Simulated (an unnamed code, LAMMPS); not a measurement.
# An extra electron or hole in amorphous ZrO2 (384 atoms), part 3 of 4

Aim: add and remove one electron in amorphous ZrO2 (384 atoms), with atoms held and relaxed, and read trapping energy and localisation.

unnamed code; Kohn-Sham DFT, r2SCAN, PAW (set soft_2), plane waves.

The cell: 128 Zr and 256 O. The quench rate of 500 K/ps is many orders above laboratory rates. The network of bonds at the start is that of the classical potential that made the cell. Sampling is at Γ alone, for a cell whose shortest periodic width is 17 Å.

So far. Step 3 (Relaxation): The relaxation converged after 19 steps, 19.9 eV below its start, with a largest force component of 0.045 eV/Å. Step 5 (An extra electron, atoms held): An extra electron, atoms held: the energy stands 13.0 eV above that of the reference, with a moment of 0.82 μB.

### 6. An extra electron, atoms relaxed

The atoms now respond to the charge; the energy gained comes from screening by the atoms, from trapping if the charge localises, and from any strain left in the reference.

input.yaml reads:

```yaml
crystal:
  lattice:
    - [16.94083, 0.0, 0.0]
    - [0.0, 16.94083, 0.0]
    - [0.0, 0.0, 16.94083]
  atoms:
    [... the 384 atom lines of step 4 ...]
total_charge: -1
kpoints:
  mp_grid: { grid: [1, 1, 1] }
hamiltonian:
  xc: r2scan
scf:
  occupations: { method: fermi_dirac, width: 0.01 }
  lower_state_search: "off"
output:
  forces: true
magnetization:
  spin_polarized: true
  initial_magnetization: 1
relax:
  f_tol: 0.05
  max_steps: 90
```

Command:

```
$ dft run input.yaml --threads 11 --pin off --max-ram 102400MiB --backend cuda --events-out ev --progress --plain --runs-dir out
```

Numbers of over 12 decimals in the logs are rounded to 6 here.

The program printed:

```text
[...]
GPU FFT provider: cuFFT
GPU libraries: cuBLAS 13.8.2, cuFFT 12.4.0, cuSOLVER 12.3.4
Crystal: 384 atoms, lattice volume = 4861.878 Å³
Basis set: ecut = 500 eV, 123809 PW (Γ), exchange–correlation on 500×500×500 points (64 copies of the dense FFT grid, shifted against one another)
Bands: 1921, of which v1, the nominal top of the filled ones, is band 1537 counted from 1 (1536 counted from 0)
Symmetry: 1 space group operations
[...]
k-points: 1
[...]
Starting moments: Σ|m| = 1 μB on 384 of 384 sites
[...]
GPU buffer pool allocated for 1953125 grid points (all kernels)
[...]
SCF iter   1: F=-683145.090598 eV  HF=-683204.663365 eV  |F-HF|=5.96e1  |Δ(HF+E_count)|=         —  Δρ=3.01e-2 (↑3.00e-2 ↓3.01e-2)  dr2=1.96e2  dr2_τ=9.51e0  dr2_m=3.99e-2  M=1.000 μB ∫|m|=1.066 μB  β_m=1.00  ethr=3.10e-3  ⟨swp⟩=6.0  Hψ=12578  notcnv=0  defer=390
[...]
SCF iter   2: F=-683189.218405 eV  HF=-683195.531664 eV  |F-HF|=6.31e0  |Δ(HF+E_count)|=         —  Δρ=2.12e-2 (↑2.11e-2 ↓2.12e-2)  dr2=8.66e1  dr2_τ=1.23e0  dr2_m=1.33e-3  M=0.915 μB ∫|m|=1.013 μB  β_m=0.30  ethr=3.10e-3  ⟨swp⟩=3.0  Hψ=6537  notcnv=0  defer=709
[...]
SCF iter   9: F=-683208.177670 eV  HF=-683208.186868 eV  |F-HF|=9.20e-3  |Δ(HF+E_count)|=   1.60e-2  Δρ=4.97e-4 (↑4.97e-4 ↓4.49e-4)  dr2=4.74e-2  dr2_τ=1.10e-3  dr2_m=3.31e-3  M=0.505 μB ∫|m|=0.602 μB  β_m=1.00  ethr=6.41e-6  ⟨swp⟩=7.0  Hψ=3389  notcnv=0  defer=672
[...]
SCF iter  11: F=-683208.119819 eV  HF=-683208.187616 eV  |F-HF|=6.78e-2  |Δ(HF+E_count)|=   1.36e-4  Δρ=5.41e-4 (↑5.41e-4 ↓2.77e-4)  dr2=9.94e-2  dr2_τ=4.69e-4  dr2_m=2.28e-3  M=0.347 μB ∫|m|=0.435 μB  β_m=0.55  ethr=1.54e-6  ⟨swp⟩=1.0  Hψ=3170  notcnv=0  defer=672  κ⁻¹=2.9e-3(r=2)
[...]
SCF iter  20: F=-683208.190766 eV  HF=-683208.190953 eV  |F-HF|=1.87e-4  |Δ(HF+E_count)|=   1.73e-5  Δρ=2.54e-5 (↑2.54e-5 ↓9.44e-6)  dr2=2.30e-4  dr2_τ=1.37e-6  dr2_m=5.64e-6  M=0.822 μB ∫|m|=0.920 μB  β_m=1.20  ethr=3.47e-9  ⟨swp⟩=2.0  Hψ=6227  notcnv=0  defer=672  κ⁻¹=2.0e-4(r=8)
SCF iter  21: F=-683208.190943 eV  HF=-683208.190947 eV  |F-HF|=4.65e-6  |Δ(HF+E_count)|=   5.34e-6  Δρ=6.02e-6 (↑6.02e-6 ↓3.74e-6)  dr2=9.82e-6  dr2_τ=1.02e-7  dr2_m=4.00e-7  M=0.819 μB ∫|m|=0.917 μB  ethr=2.03e-9  ⟨swp⟩=1.0  Hψ=10078  notcnv=0
SCF 1 converged in 21 iterations: F = -683208.190943 eV  dr2 = 9.82e-6
[...]
relax step   1: F+E_penalty+E_count = -683208.19094272 eV  Δ(F+E_penalty+E_count) = +0.000e0 eV  max|allowed force component| = 2.523e-1 eV/Å  Δτ_max = 0.0000 Å  (21 SCF iters, dr2 threshold 6.25e-5 eV, accepted)
[... from here on, the SCF cycles and remarks between the steps are left out ...]
relax step   2: F+E_penalty+E_count = -683208.23012063 eV  Δ(F+E_penalty+E_count) = -3.918e-2 eV  max|allowed force component| = 2.553e-1 eV/Å  Δτ_max = 0.0223 Å  (18 SCF iters, dr2 threshold 3.98e-6 eV, accepted)
relax step   3: F+E_penalty+E_count = -683208.27092717 eV  Δ(F+E_penalty+E_count) = -4.081e-2 eV  max|allowed force component| = 3.590e-1 eV/Å  Δτ_max = 0.0165 Å  (26 SCF iters, dr2 threshold 4.07e-6 eV, accepted)
relax step   4: F+E_penalty+E_count = -683206.03328452 eV  Δ(F+E_penalty+E_count) = +2.238e0 eV  max|allowed force component| = 2.647e0 eV/Å  Δτ_max = 0.1956 Å  (9 SCF iters, dr2 threshold 1.00e-4 eV, rejected (line search))
relax step   5: F+E_penalty+E_count = -683208.33109362 eV  Δ(F+E_penalty+E_count) = -6.017e-2 eV  max|allowed force component| = 5.066e-1 eV/Å  Δτ_max = 0.0174 Å  (15 SCF iters, accepted)
relax step   6: F+E_penalty+E_count = -683208.33643623 eV  Δ(F+E_penalty+E_count) = -5.343e-3 eV  max|allowed force component| = 5.511e-1 eV/Å  Δτ_max = 0.0517 Å  (8 SCF iters, dr2 threshold 1.00e-4 eV, accepted)
relax step   7: F+E_penalty+E_count = -683208.39004076 eV  Δ(F+E_penalty+E_count) = -5.360e-2 eV  max|allowed force component| = 3.402e-1 eV/Å  Δτ_max = 0.0141 Å  (7 SCF iters, dr2 threshold 1.00e-4 eV, accepted)
relax step   8: F+E_penalty+E_count = -683208.43357237 eV  Δ(F+E_penalty+E_count) = -4.353e-2 eV  max|allowed force component| = 3.637e-1 eV/Å  Δτ_max = 0.0152 Å  (6 SCF iters, dr2 threshold 4.41e-5 eV, accepted)
relax step   9: F+E_penalty+E_count = -683208.43838783 eV  Δ(F+E_penalty+E_count) = -4.815e-3 eV  max|allowed force component| = 6.136e-1 eV/Å  Δτ_max = 0.0756 Å  (8 SCF iters, dr2 threshold 5.04e-5 eV, accepted)
relax step  10: F+E_penalty+E_count = -683208.49234567 eV  Δ(F+E_penalty+E_count) = -5.396e-2 eV  max|allowed force component| = 1.469e-1 eV/Å  Δτ_max = 0.0395 Å  (6 SCF iters, dr2 threshold 1.00e-4 eV, accepted)
relax step  11: F+E_penalty+E_count = -683208.50183588 eV  Δ(F+E_penalty+E_count) = -9.490e-3 eV  max|allowed force component| = 7.556e-2 eV/Å  Δτ_max = 0.0166 Å  (9 SCF iters, accepted)
relax step  12: F+E_penalty+E_count = -683208.51533464 eV  Δ(F+E_penalty+E_count) = -1.350e-2 eV  max|allowed force component| = 7.077e-2 eV/Å  Δτ_max = 0.0451 Å  (11 SCF iters, accepted)
relax step  13: F+E_penalty+E_count = -683208.51951374 eV  Δ(F+E_penalty+E_count) = -4.179e-3 eV  max|allowed force component| = 6.683e-2 eV/Å  Δτ_max = 0.0111 Å  (9 SCF iters, accepted)
relax step  14: F+E_penalty+E_count = -683208.52376904 eV  Δ(F+E_penalty+E_count) = -4.255e-3 eV  max|allowed force component| = 4.514e-2 eV/Å  Δτ_max = 0.0163 Å  (7 SCF iters, dr2 threshold 3.92e-6 eV, accepted)
relax step  15: F+E_penalty+E_count = -683208.52376931 eV  Δ(F+E_penalty+E_count) = -2.696e-7 eV  max|allowed force component| = 4.508e-2 eV/Å  Δτ_max = 0.0000 Å  (4 SCF iters, accepted)
[...]
GPU FFT provider: cuFFT
GPU libraries: cuBLAS 13.8.2, cuFFT 12.4.0, cuSOLVER 12.3.4
GPU buffer pool allocated for 1953125 grid points (all kernels)
[...]
SCF iter   2: F=-683208.523769 eV  HF=-683208.523769 eV  |F-HF|=9.31e-10  |Δ(HF+E_count)|=   3.49e-9  Δρ=2.64e-7 (↑2.64e-7 ↓2.61e-7)  dr2=1.94e-8  dr2_τ=9.88e-11  dr2_m=3.33e-11  M=1.000 μB ∫|m|=1.079 μB  ethr=1.00e-12  ⟨swp⟩=3.0  Hψ=6912  notcnv=0
SCF 16 converged in 2 iterations: F = -683208.523769 eV  dr2 = 1.94e-8
SCF converged after 2 iterations
Stability not checked: this state was not tested for a lower state beside it, because the mixer in use, unlike msr1, does not test its closes by its own steps (another_mixer; see scf.mixing.algorithm and scf.lower_state_search)
Magnetization: 1.0000 μB (1537.0000 up, 1536.0000 down)
Absolute magnetization: 1.0899 μB (∫|ρ↑−ρ↓|, with the PAW one-centre terms)
[...]
Per-site moments (μB) at R_I (Å): [(0.00259967, 0.859527), (0.000324619, 0.810777), (0.000729809, 0.818182), (2.3049148733370403e-5, 0.853080), (4.446977878972303e-7, 0.832710), [...]
Free energy (F): -683208.523769 eV
[...]
Internal energy: -683208.523769 eV  (E = F + TS)
E sigma→0 (E₀):  -683208.523769 eV
Fermi energy:    12.600261 eV
[...]
Σ components = -683208.523769   (vs F -683208.523769, Δ=0.00e0)
--- Forces (eV/Å), atoms counted from 1 ---
  atom   1  Zr     0.00369104    -0.01261682    -0.01608970
  atom   2  Zr     0.00264624     0.00369585    -0.01626871
  atom   3  Zr     0.01243093    -0.00313735    -0.00220172
  atom   4  Zr    -0.02406321     0.00192771     0.00049122
[...]
atom 384  O     -0.01823924     0.01870990    -0.00600958
  max |Σ_I F_I| component: 3.17e-4 eV/Å
--- Relaxed structure (15 steps of the walk, 14 accepted, 0 SCFs on fresh bases) ---
  F+E_penalty+E_count = -683208.52376931 eV   max|allowed force component| = 4.508e-2 eV/Å
  atoms:
    - { symbol: Zr, position: [0.648055, 0.888253, 0.811720] }
    - { symbol: Zr, position: [0.296289, 0.249040, 0.876485] }
    - { symbol: Zr, position: [0.382851, 0.015462, 0.228837] }
    - { symbol: Zr, position: [0.194789, 0.846957, 0.904942] }
[...]
- { symbol: O, position: [0.557165, 0.903486, 0.034227] }
```

Run time: 4 min. Hardware: 1 × NVIDIA H100 80GB HBM3 with 11 threads of AMD EPYC 7R13 (Zen 3), shared host; peak memory 3.1 GiB.

That memory is the host's; the program planned 45 GiB on the GPU.

The relaxation converged after 15 steps, 0.333 eV below its start, with a largest force component of 0.045 eV/Å.

An extra electron, atoms relaxed: the energy stands 12.7 eV above that of the reference, with a moment of 1.00 μB.

### 7. An extra electron, levels at the relaxed geometry

A single point at the new geometry gives levels and spin density.

input.yaml reads:

```yaml
crystal:
  lattice:
    - [16.94083, 0.0, 0.0]
    - [0.0, 16.94083, 0.0]
    - [0.0, 0.0, 16.94083]
  atoms:
    - { symbol: Zr, position: [0.64806, 0.88825, 0.81172] }
    - { symbol: Zr, position: [0.29629, 0.24904, 0.87648] }
    - { symbol: Zr, position: [0.38285, 0.01546, 0.22884] }
    - { symbol: Zr, position: [0.19479, 0.84696, 0.90494] }
    - { symbol: Zr, position: [0.96816, 0.76757, 0.02421] }
    - { symbol: Zr, position: [0.53876, 0.38347, 0.33843] }
    [... 372 atom lines left out ...]
    - { symbol: O, position: [0.66954, 0.58827, 0.49391] }
    - { symbol: O, position: [0.48898, 0.95617, 0.615] }
    - { symbol: O, position: [0.93268, 0.39002, 0.40219] }
    - { symbol: O, position: [0.76223, 0.43236, 0.07884] }
    - { symbol: O, position: [0.05563, 0.17688, 0.15321] }
    - { symbol: O, position: [0.55716, 0.90349, 0.03423] }
total_charge: -1
kpoints:
  mp_grid: { grid: [1, 1, 1] }
hamiltonian:
  xc: r2scan
scf:
  occupations: { method: fermi_dirac, width: 0.01 }
  lower_state_search: "off"
output:
  forces: true
  stress: true
  populations: intrinsic
  dos:
    method: { smearing: { sigma: 0.1 } }
    de: 0.1
    projected: { site_lists: { O: [O], Zr: [Zr] } }
  eigenvalues: true
  write_density: true
  write_potential: true
  volumetric_format: npy
magnetization:
  spin_polarized: true
  initial_magnetization: 1
```

The program printed:

```text
[...]
GPU FFT provider: cuFFT
GPU libraries: cuBLAS 13.8.2, cuFFT 12.4.0, cuSOLVER 12.3.4
Crystal: 384 atoms, lattice volume = 4861.878 Å³
Basis set: ecut = 500 eV, 123809 PW (Γ), exchange–correlation on 500×500×500 points (64 copies of the dense FFT grid, shifted against one another)
Bands: 1921, of which v1, the nominal top of the filled ones, is band 1537 counted from 1 (1536 counted from 0)
Symmetry: 1 space group operations
[...]
k-points: 1
[...]
Starting moments: Σ|m| = 1 μB on 384 of 384 sites
[...]
GPU buffer pool allocated for 1953125 grid points (all kernels)
[...]
SCF iter   1: F=-683146.854068 eV  HF=-683204.883683 eV  |F-HF|=5.80e1  |Δ(HF+E_count)|=         —  Δρ=3.01e-2 (↑3.00e-2 ↓3.01e-2)  dr2=1.94e2  dr2_τ=9.46e0  dr2_m=1.01e-1  M=1.000 μB ∫|m|=1.117 μB  β_m=1.00  ethr=3.10e-3  ⟨swp⟩=6.0  Hψ=12312  notcnv=0  defer=402
[...]
SCF iter   2: F=-683189.556839 eV  HF=-683196.067210 eV  |F-HF|=6.51e0  |Δ(HF+E_count)|=         —  Δρ=2.12e-2 (↑2.12e-2 ↓2.12e-2)  dr2=8.67e1  dr2_τ=1.23e0  dr2_m=7.34e-3  M=1.000 μB ∫|m|=1.125 μB  β_m=0.30  ethr=3.10e-3  ⟨swp⟩=3.0  Hψ=6495  notcnv=0  defer=751
[...]
SCF iter  10: F=-683208.529765 eV  HF=-683208.529287 eV  |F-HF|=4.78e-4  |Δ(HF+E_count)|=   4.17e-3  Δρ=7.83e-5 (↑7.83e-5 ↓6.66e-5)  dr2=4.76e-4  dr2_τ=1.47e-5  dr2_m=1.20e-4  M=1.000 μB ∫|m|=1.083 μB  β_m=1.20  ethr=4.89e-8  ⟨swp⟩=2.5  Hψ=5965  notcnv=0  defer=731
[...]
SCF iter  12: F=-683208.523705 eV  HF=-683208.523660 eV  |F-HF|=4.51e-5  |Δ(HF+E_count)|=   5.52e-5  Δρ=2.94e-5 (↑2.91e-5 ↓2.94e-5)  dr2=2.29e-4  dr2_τ=2.14e-6  dr2_m=8.00e-8  M=1.000 μB ∫|m|=1.079 μB  β_m=1.20  ethr=1.20e-8  ⟨swp⟩=2.0  Hψ=5548  notcnv=0  defer=731  κ⁻¹=1.3e-1(r=2)
[...]
SCF iter  18: F=-683208.523758 eV  HF=-683208.523758 eV  |F-HF|=4.66e-9  |Δ(HF+E_count)|=   2.71e-7  Δρ=6.93e-7 (↑6.93e-7 ↓6.30e-7)  dr2=1.25e-7  dr2_τ=1.09e-9  dr2_m=1.52e-9  M=1.000 μB ∫|m|=1.079 μB  β_m=1.20  ethr=1.19e-11  ⟨swp⟩=2.5  Hψ=5938  notcnv=0  defer=731  κ⁻¹=1.5e-4(r=8)
SCF iter  19: F=-683208.523759 eV  HF=-683208.523759 eV  |F-HF|=2.33e-9  |Δ(HF+E_count)|=   2.55e-8  Δρ=3.59e-7 (↑3.59e-7 ↓3.59e-7)  dr2=3.48e-8  dr2_τ=2.65e-10  dr2_m=4.94e-10  M=1.000 μB ∫|m|=1.079 μB  ethr=3.25e-12  ⟨swp⟩=18.0  Hψ=30035  notcnv=0
SCF 1 converged in 19 iterations: F = -683208.523759 eV  dr2 = 3.48e-8
[...]
SCF converged after 19 iterations
Magnetization: 1.0000 μB (1537.0000 up, 1536.0000 down)
Absolute magnetization: 1.0899 μB (∫|ρ↑−ρ↓|, with the PAW one-centre terms)
[...]
Per-site moments (μB) at R_I (Å): [(0.00259795, 0.859527), (0.000325066, 0.810807), (0.000729322, 0.818154), (2.2988642848675016e-5, 0.853036), (4.283809449327845e-7, 0.832724), [...]
Free energy (F): -683208.523759 eV
[...]
Internal energy: -683208.523759 eV  (E = F + TS)
E sigma→0 (E₀):  -683208.523759 eV
Fermi energy:    12.600124 eV
[...]
Σ components = -683208.523759   (vs F -683208.523759, Δ=0.00e0)
--- Forces (eV/Å), atoms counted from 1 ---
  atom   1  Zr     0.00166213    -0.01221744    -0.01556940
  atom   2  Zr     0.00204631     0.00310836    -0.01401212
  atom   3  Zr     0.01436962    -0.00259325    -0.00356664
  atom   4  Zr    -0.02632454     0.00116595     0.00084091
[...]
atom 384  O     -0.01728953     0.01822766    -0.00637298
  max |Σ_I F_I| component: 1.30e-4 eV/Å
--- Stress (GPa, compression-positive) ---
       -3.835996       0.614096       0.207078
        0.614096      -1.127404      -0.868206
        0.207078      -0.868206      -2.901958
  P = ⅓ Tr σ = -2.6218 GPa (-26.218 kbar)
--- Band table (eV) ---
[...]
--- intrinsic populations: 384 sites ---
  site symbol       q [e]    m [muB]
     0     Zr     10.4384     0.0062
     1     Zr     10.5471     0.0021
     2     Zr     10.4413     0.0018
[...]
383      O      6.7390     0.0004
  spilling = 0.000000 (of n_electrons = 3073.000000)
```

The job ended after 41 s (1 × NVIDIA H100 80GB HBM3 with 11 threads; peak memory 6.7 GiB).

That memory is the host's; the program planned 45.7 GiB on the GPU.

An extra electron, levels at the relaxed geometry: the energy stands 12.7 eV above that of the reference, with a moment of 1.00 μB.

A closer look about Zr51, which holds the most spin: 14 atoms, nearest first, numbered in the order of the input, with positions taken from that point.

| atom | x | y | z | distance (Å) | intrinsic-atomic-orbital charge (e) | moment (μB) |
| --- | --- | --- | --- | --- | --- | --- |
| Zr51 | 0.00 | 0.00 | 0.00 | 0.00 | 1.39 | 0.15 |
| O199 | -0.74 | 1.78 | -0.80 | 2.09 | -0.75 | 0.00 |
| O354 | 1.59 | 1.21 | 0.84 | 2.17 | -0.77 | 0.00 |
| O320 | 0.05 | -2.02 | -0.90 | 2.21 | -0.76 | 0.02 |
| O327 | -2.23 | -0.39 | 0.02 | 2.26 | -0.74 | 0.00 |
| O259 | 0.35 | 0.02 | -2.25 | 2.28 | -0.72 | 0.00 |
| O326 | 0.86 | -1.39 | 1.60 | 2.28 | -0.79 | 0.01 |
| O305 | -1.08 | 0.99 | 1.83 | 2.34 | -0.76 | 0.00 |
| Zr22 | 3.06 | -0.35 | 0.63 | 3.15 | 1.35 | 0.13 |
| Zr2 | -1.12 | 2.93 | 0.89 | 3.26 | 1.45 | 0.00 |
| Zr81 | 0.93 | -3.20 | 0.47 | 3.37 | 1.49 | 0.00 |
| Zr100 | -0.51 | 1.70 | -2.95 | 3.44 | 1.52 | 0.00 |
| Zr12 | -2.92 | 0.03 | 1.94 | 3.50 | 1.59 | 0.00 |
| Zr59 | 0.16 | -1.79 | -3.07 | 3.56 | 1.52 | 0.00 |

The distance from Zr51 to O320 changes most, from 2.10 Å in the neutral cell to 2.21 Å.

The levels nearest the highest filled one (over half full), pooled over k-points and spins:

```csv
level less the highest filled one (eV),occupation
-3.05,1
-2.97,1
-2.97,1
0,1
0.802,0
0.803,0
0.831,0
0.831,0
```

Spin density in the ab plane at fractional z = 0.079, with atoms of Zr and O within 0.2 Å of it.

Ten even steps from '0' (-0.41 × 1e-3 e/Å³) to '9' (5.91 × 1e-3 e/Å³), each cell a mean:
```
0000000000000000000039704421000000000000000000000
0000000000000000024001100000000000000000000000000
0000000000000000000000000000000001200000000000000
0000000000000000000000000000001000000000000000000
0000000000000000000000000000000000000000000000000
0000000000000000000000000000000000000000000000000
0000000000000000000000000000000000000000000000000
0000000000000000000000000000000000000000000000000
0000000000000000000000000000000000000000000000000
0000000000000000000000000000000000000000000000000
0000000000000000000000000000000000000000000000000
0000000000000000000000000000000000000000000000000
0000000000000000000000000000000000000000000000000
0000000000000000000000000000000000000000000000000
0000000000000000000000000000000000000000000000000
0000000000000000000000000000000000000000000000000
0000000000000000000000000000000000000000000000000
0000000000000000000000000000000000000000000000000
0000000000000000000000000000000000000000000000000
0000000000000001000000000000000011000000000000000
0000000000000001100000000002210000000000000000000
0000000000000000110000001352211000000000000000000
0000000000000000000000012563100000000000000000000
0000000000000000000127406642100000000000000000000
```
Columns run along a (16.9 Å), rows up along b (16.9 Å). Atoms in or near the plane, at fractional coordinates: Zr at (0.61, 0.80), Zr at (0.11, 0.45), Zr at (0.34, 0.17), Zr at (0.24, 0.93), O at (0.04, 0.67), O at (0.34, 0.52), O at (0.18, 0.55), O at (0.05, 0.84), O at (0.25, 0.38), O at (0.45, 0.40), O at (0.11, 0.32), O at (0.36, 0.92), O at (0.65, 0.18), O at (0.86, 0.76) and more.

### 8. Neutral at the geometry of the electron

The neutral cell at the new geometry gives the energy of that geometry without the charge.

input.yaml reads:

```yaml
crystal:
  lattice:
    - [16.94083, 0.0, 0.0]
    - [0.0, 16.94083, 0.0]
    - [0.0, 0.0, 16.94083]
  atoms:
    [... the 384 atom lines of step 7 ...]
kpoints:
  mp_grid: { grid: [1, 1, 1] }
hamiltonian:
  xc: r2scan
scf:
  occupations: { method: fixed }
output:
  forces: true
  stress: true
  populations: intrinsic
  dos:
    method: { smearing: { sigma: 0.1 } }
    de: 0.1
    projected: { site_lists: { O: [O], Zr: [Zr] } }
  eigenvalues: true
```

The program printed:

```text
[...]
GPU FFT provider: cuFFT
GPU libraries: cuBLAS 13.8.2, cuFFT 12.4.0, cuSOLVER 12.3.4
Crystal: 384 atoms, lattice volume = 4861.878 Å³
Basis set: ecut = 500 eV, 123809 PW (Γ), exchange–correlation on 500×500×500 points (64 copies of the dense FFT grid, shifted against one another)
Bands: 1920, of which v1, the nominal top of the filled ones, is band 1536 counted from 1 (1535 counted from 0)
Symmetry: 1 space group operations
[...]
k-points: 1
[...]
GPU buffer pool allocated for 1953125 grid points (all kernels)
[...]
SCF iter   1: F=—  HF=-683215.146569 eV  |F-HF|=—  |Δ(HF+E_count)|=         —  Δρ=1.53e-2  dr2=1.49e1  dr2_τ=2.32e1  ethr=1.77e-3  ⟨swp⟩=5.0  Hψ=5621  notcnv=0  defer=382
[...]
SCF iter  10: F=—  HF=-683220.438523 eV  |F-HF|=—  |Δ(HF+E_count)|=   1.54e-7  Δρ=2.60e-6  dr2=2.96e-7  dr2_τ=4.11e-8  ethr=3.26e-12  ⟨swp⟩=13.0  Hψ=9469  notcnv=0
SCF iter  11: F=-683220.438523 eV  HF=-683220.438523 eV  |F-HF|=9.90e-9  |Δ(HF+E_count)|=   7.45e-9  Δρ=6.46e-7  dr2=2.04e-8  dr2_τ=2.18e-9  ethr=3.26e-12  ⟨swp⟩=2.0  Hψ=4492  notcnv=0
SCF 1 converged in 11 iterations: F = -683220.438523 eV  dr2 = 2.04e-8
[...]
SCF converged after 11 iterations
Free energy (F): -683220.438523 eV
[...]
Internal energy: -683220.438523 eV  (E = F + TS)
E sigma→0 (E₀):  -683220.438523 eV
Fermi energy:    9.219588 eV
[...]
Σ components = -683220.438523   (vs F -683220.438523, Δ=0.00e0)
--- Forces (eV/Å), atoms counted from 1 ---
  atom   1  Zr     0.69607833    -0.54557695    -0.29903655
  atom   2  Zr    -0.33185411     0.63587143     0.25492388
  atom   3  Zr    -0.11404999    -0.03053961     0.20107012
  atom   4  Zr    -0.28212302    -0.18907106     0.10565883
[...]
atom 384  O     -0.19502693     0.30688592    -0.13657092
  max |Σ_I F_I| component: 1.54e-4 eV/Å
--- Stress (GPa, compression-positive) ---
       -3.709395       0.585664       0.253205
        0.585664      -1.100334      -0.839180
        0.253206      -0.839180      -2.874634
  P = ⅓ Tr σ = -2.5615 GPa (-25.615 kbar)
--- Band table (eV) ---
[...]
--- intrinsic populations: 384 sites ---
  site symbol       q [e]
     0     Zr     10.4330
     1     Zr     10.5489
     2     Zr     10.4368
[...]
383      O      6.7376
  spilling = 0.000000 (of n_electrons = 3072.000000)
```

Wall time 16 s (1 × NVIDIA H100 80GB HBM3 with 11 threads); peak memory 3.7 GiB; 32 s of CPU time.

That memory is the host's; the program planned 27.6 GiB on the GPU.

Neutral at the geometry of the electron: the energy stands 0.759 eV above that of the reference.

(Continued in part 4 of 4.)

[Logs are printed without paths, hosts, clocks, repeated set-up lines and the standing remarks that a program may print on its own settings, such as how far it seeks lower states.]

[Hosts, paths, dates, database ids (printed as entryN), source tags and the programs' standing remarks are cut or masked in the printed files.]
